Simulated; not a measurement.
# Electron–phonon scattering in CaAs2Pd2 (I4/mmm), part 2 of 3

The plan: relax CaAs2Pd2 (I4/mmm), check its phonons, and, if the lattice is stable, compute its Eliashberg function and ρ(T).

DFT PBEsol, scalar-relativistic, plane waves, PAW.

So far. Step 2 (Relaxation): The largest force is now 0.0028 eV/Å and the largest stress component 0.035 GPa. Step 3 (Tight relaxation): The largest force is now 7.7e-4 eV/Å and the largest stress component 0.0016 GPa, small enough for phonons. The relaxed cell has a = 4.277, c = 10.128 Å (conventional setting).

### 4. Coupling and resistivity: q 3×3×3, k 9×9×9, scattering 16×16×16

Phonons, couplings and the Boltzmann equation in one run.

File input.yaml:

```yaml
crystal:
  lattice:
    - [-2.1386245513, 2.1386245513, 5.063853775]
    - [2.1386245513, -2.1386245513, 5.063853775]
    - [2.1386245513, 2.1386245513, -5.063853775]
  atoms:
    - { symbol: Ca, position: [0.0, 0.0, 0.0] }
    - { symbol: As, position: [0.3789511563, 0.3789511563, 0.0] }
    - { symbol: As, position: [0.6210488437, 0.6210488437, 0.0] }
    - { symbol: Pd, position: [0.75, 0.25, 0.5] }
    - { symbol: Pd, position: [0.25, 0.75, 0.5] }
kpoints:
  mp_grid: { grid: [9, 9, 9] }
hamiltonian:
  xc: pbesol
scf:
  occupations: { method: methfessel_paxton, width: 0.2 }
output:
  eigenvalues: true
phonons:
  method: dfpt
  qmesh: [3, 3, 3]
  temperatures: { t_max: 1000, t_step: 50 }
  qpath:
    path:
      - [0.0, 0.0, 0.0]
      - [0.0, 0.0, 0.5]
      - [0.25, 0.25, 0.25]
      - [0.0, 0.5, 0.0]
      - [0.0, 0.0, 0.0]
      - [0.5, 0.5, -0.5]
    npoints: 6
  electrical_resistivity:
    mesh: [16, 16, 16]
    temperatures: [20.0, 50.0, 80.0, 100.0, 150.0, 200.0, 273.0, 300.0, 400.0, 500.0, 600.0, 800.0]
  superconductivity: { mesh: [16, 16, 16] }
```

The run is started by

```
> dft run input.yaml --threads 16 --pin off --max-ram 61440MiB --backend cuda --events-out ev --progress --plain --runs-dir out
```

Numbers of over 12 decimals in the logs are rounded to 6 here.

What it wrote:

```text
Warning: phonons: the dynamical matrix that this run interpolates holds no multipole term above the dipole-dipole one, and a site of this crystal is no centre of inversion, so its interpolated transverse optical and acoustic branches and sound speeds can stay off near Gamma, and the density of states and the thermodynamics with them. What a run solves at a wave vector of phonons.qpoints, Gamma apart, where the deck admits one, is free of this, and under fd what a larger phonons.supercell samples
[...]
Crystal: 5 atoms, lattice volume = 92.642 Å³
Basis set: ecut = 420 eV, 1793 PW (Γ), exchange–correlation on 80×80×80 points (8 copies of the dense FFT grid, shifted against one another)
Bands: 46, of which v1, the nominal top of the filled ones, is band 38 counted from 1 (37 counted from 0)
Symmetry: 16 space group operations
k-points: 75 of 729
[...]
SCF iter   1: F=—  HF=-25236.909177 eV  |F-HF|=—  |Δ(HF+E_count)|=         —  Δρ=6.09e-3  dr2=3.53e-2  ethr=1.77e-3  ⟨swp⟩=7.1  Hψ=13723  notcnv=0
[...]
SCF iter   2: F=—  HF=-25236.901736 eV  |F-HF|=—  |Δ(HF+E_count)|=   7.44e-3  S|Δr|=    0.00e0  Δρ=2.43e-3  dr2=6.33e-3  ethr=4.64e-5  ⟨swp⟩=2.7  Hψ=6515  notcnv=0
[...]
SCF iter  11: F=-25236.900720 eV  HF=-25236.900720 eV  |F-HF|=7.28e-12  |Δ(HF+E_count)|=  1.09e-11  S|Δr|=    0.00e0  Δρ=7.03e-8  dr2=6.07e-12  ethr=1.00e-12  ⟨swp⟩=9.2  Hψ=16485  notcnv=0
SCF 1 converged in 11 iterations: F = -25236.900720 eV  dr2 = 6.07e-12
[...]
SCF iter   1: F=—  HF=-25236.900406 eV  |F-HF|=—  |Δ(HF+E_count)|=         —  Δρ=4.72e-7  dr2=1.82e-10  ethr=2.58e-7  ⟨swp⟩=3.0  Hψ=21320  notcnv=0
[...]
SCF 2 converged in 4 iterations: F = -25236.900720 eV  dr2 = 6.40e-12
[...]
SCF 3 converged in 11 iterations: F = -25236.900720 eV  dr2 = 5.97e-12
[...]
SCF converged after 11 iterations
[...]
mean free path at 100 K (of a tensor a third of its trace): 21.4 nm by what each carries, 18.9 by the Fermi surface alone
  Hall coefficient in a weak field at 100 K (a third of the trace): 9.640e-12 m³/C (as a tensor it moves by 28.4 % between the two finest meshes); by each state's relaxation time: 5.461e-12 m³/C; by a constant relaxation time: -2.276e-11 m³/C
[...]
the resistivity times a path that all electrons share, by the Fermi surface of the deck's mesh alone (a third of the trace): 1.505e-15 Ω·m²
  not converged in the mesh (λ; λ_tr; the resistivity at 20 K by 9.11 %; the resistivity at 50 K by 10.09 %; the resistivity at 80 K by 9.94 %; the resistivity at 100 K by 9.84 %; the resistivity at 150 K by 9.64 %; the resistivity at 200 K by 9.44 %; the resistivity at 273 K by 9.14 %; the resistivity at 300 K by 9.02 %; the resistivity at 400 K by 8.59 %; the resistivity at 500 K by 8.15 %; the resistivity at 600 K [...]
  vibrations of 27 cells: unjudged by the run; compare a larger repeat
  the changes of the potential over all sites missed a rigid shift's by 0.00 % (the site terms' by 0.02 %)
  at the force constants' own smearing the fine mesh and the k-points of their solves give squared frequencies that differ by 33.5 % of the larger at the most, at (0, 0, 0)
--- Superconductivity: potentials and phonons of a 3×3×3 supercell ---
           mesh         λ    ħω_log (meV)  μ* declared at (meV)
       16×16×16    0.5388           8.943               12.856
          8×8×8    0.5761           8.915               12.806
          4×4×4    0.5826           8.399               11.969
  λ by the species' shares of the modes' patterns: Ca 0.0389, As 0.1871, Pd 0.3128
  with the Fermi level up to 31.6 meV (the hardest mode) off, states and modes as they are: density of states 0.8910 to 0.8953 /eV of one spin and cell, λ 0.5338 to 0.5416
  transition temperature on the deck's mesh (K), isotropic and anisotropic, restricted to the Fermi surface (FSR) and over the full bandwidth (FBW), and the last with the density of states resolved in a narrower window:
        μ*   McMillan   Allen–Dynes      iso. FSR      iso. FBW    aniso. FSR    aniso. FBW  narrow window
      0.08      2.130         2.196         1.938         1.937         2.141         2.140          2.141
      0.10      1.669         1.716         1.474         1.474         1.678         1.678          1.678
      0.12      1.264         1.296         1.087         1.087         1.288         1.288          1.288
      0.13      1.083         1.109         0.921         0.921         1.119         1.119          1.119
      0.14      0.918         0.939         0.773         0.773         0.967         0.967          0.967
      0.16      0.632         0.646         0.527         0.527         0.708         0.708          0.708
      0.20      0.241         0.245         0.208         0.208         0.352         0.351          0.351
  isotope coefficients −∂ln Tc/∂ln M under μ* = 0.13, the force constants as they are, of the isotropic transitions restricted to the Fermi surface and over the full bandwidth: Ca 0.001 and 0.001, As 0.088 and 0.088, Pd 0.267 and 0.267
  gaps at the Fermi level over the full bandwidth under μ* = 0.1, 0.420 K: 0.148 to 0.335 meV
[...]
not converged in the mesh (λ, the transition temperature): between neighbouring meshes, the two finest first, λ moves by 6.92 % and 1.12 % and the anisotropic transition temperature over the full bandwidth at μ* = 0.13 by 30.38 % and 10.59 %; converged means that the two finest part by at most 2.00 % and 5.00 %
  vibrations of 27 cells: unjudged by the run; compare a larger repeat
[...]
```

Wall time 88 s (1 × NVIDIA GB200 with 16 threads of Arm Neoverse V2, shared host); peak memory 6.6 GiB; 12 min of CPU time.

This step gave:

- zero-point energy: 0.1235 eV/cell
- share of imaginary modes in the plain interpolation between solved wavevectors: 0
- highest frequency, solved or plainly interpolated: 254 cm⁻¹
- Debye temperature (second moment): 271 K
- resistivity at 300 K: 29.93 μΩ cm, mean of the axes
- coupling constant λ: 0.5388
- density of states at the Fermi level: 0.8951 states/eV a spin and cell
- log mean phonon energy ħω_log: 8.943 meV
- transport coupling constant λ_tr: 0.6445, 0.6445, 0.4658 (xx, yy, zz)
- Drude plasma energy: 4.371, 4.371, 5.871 eV (xx, yy, zz)
- resistivity times mean free path: 17.36, 17.36, 10.43 × 10⁻¹⁶ Ω m² (xx, yy, zz)
- second-moment phonon energy ħω₂: 12.86 meV

Phonon-limited, linearised Boltzmann equation on a 16x16x16 mesh. The resistivity by temperature; values in μΩ cm:

| temperature (K) | along x | along z |
| --- | --- | --- |
| 20 | 0.434 | 0.181 |
| 50 | 3.70 | 1.53 |
| 80 | 7.75 | 3.23 |
| 100 | 10.5 | 4.41 |
| 150 | 17.4 | 7.32 |
| 200 | 24.0 | 10.2 |
| 273 | 33.5 | 14.2 |
| 300 | 37.0 | 15.7 |
| 400 | 50.0 | 21.2 |
| 500 | 63.0 | 26.7 |
| 600 | 76.0 | 32.2 |
| 800 | 102 | 43.5 |

The run reports squared frequencies that differ by up to 34 % between the solve mesh and the fine mesh. By its own test the run is not converged in the mesh. λ = 0.539 and 29.9 μΩ cm at 300 K. The run's own test puts 9 % between its two finest meshes on the component of the resistivity at 300 K that moves most, so it is not converged.

(Part 2 of 3 ends here.)

[Logs are printed without paths, hosts, clocks, repeated set-up lines and the standing remarks that a program may print on its own settings, such as how far it seeks lower states.]

[Hosts, paths, dates, database ids (printed as entryN), source tags and the programs' standing remarks are cut or masked in the printed files.]
